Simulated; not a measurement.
# A thicker film of AlAs (110) from five thinner ones

In a field along its normal an insulating film takes a dipole p. Written as a length, p/(ε₀AE), it should grow by 1 − 1/ε for each ångström added.

How it was computed: unnamed code, plane waves with PAW datasets (the program's set soft_2), PBE; zincblende films relaxed at a bulk in-plane lattice constant near the measured one, then held in weak fields of both signs with a dipole correction (A is the cell's area, E the outer field).

| run | distance between the outer atoms (Å) | p/(ε₀AE) (Å) |
| --- | --- | --- |
| 5 units | 8.632 | 9.956 |
| 6 units | 10.702 | 11.804 |
| 8 units | 14.776 | 15.452 |
| 9 units | 16.811 | 17.275 |
| 12 units | 22.933 | 22.752 |
| 16 units | 31.092 | ? |

**Question.** What value belongs in the row marked “?”, and how far can the other rows tell?

A least-squares line through the 5 rows shown has slope 0.8949 and intercept 2.2294; no row lies more than 0.003 Å off it. That slope means ε = 1/(1 − 0.8949) = 9.51. At 31.092 it gives 0.8949 × 31.092 + 2.2294 = 30.054 Å, beyond the rows fitted. Rounding and scatter of the rows alone allow about ±0.006 Å there.

The run itself gives 30.054 Å: a miss of 0.000 Å, or 0.0 % of the value. The length is met to within 1 %, though ε is more sensitive than the length: the two thickest films give ε = 9.52.

Caveats: This is the electronic response alone. A unit is one step of the cut along the normal (a plane, a pair of planes or a cell), and the layers relax along it, away from their bulk spacing where the functional's lattice constant differs from the one held.

Wall times in the study that this comes from, which may hold more runs than are used here (AlAs), all on 16 threads of Arm Neoverse V2, shared host:

| run | level | atoms | k-mesh | cutoff | runs | wall time |
| --- | --- | --- | --- | --- | --- | --- |
| relaxation of atoms | PBE | 10 to 32 | 8×6×1 | 420 eV | 12 | 12 s to 3.9 min each |
| SCF | PBE | 10 to 32 | 8×6×1 | 420 eV | 17 | 5.8 to 61 s each |
| SCF and DOS | PBE | 32 | 8×6×1 | 420 eV | 1 | 59 s |
| SCF and bands | PBE | 2 | 10×10×10 | 420 eV | 1 | 1.1 s |
| align-bands (post-processing) | PBE | 32 | – | – | 2 | 0.06 to 0.07 s each |
| SCF | HSE06 | 2 | 6×6×6 | 420 eV | 1 | 2.1 s |
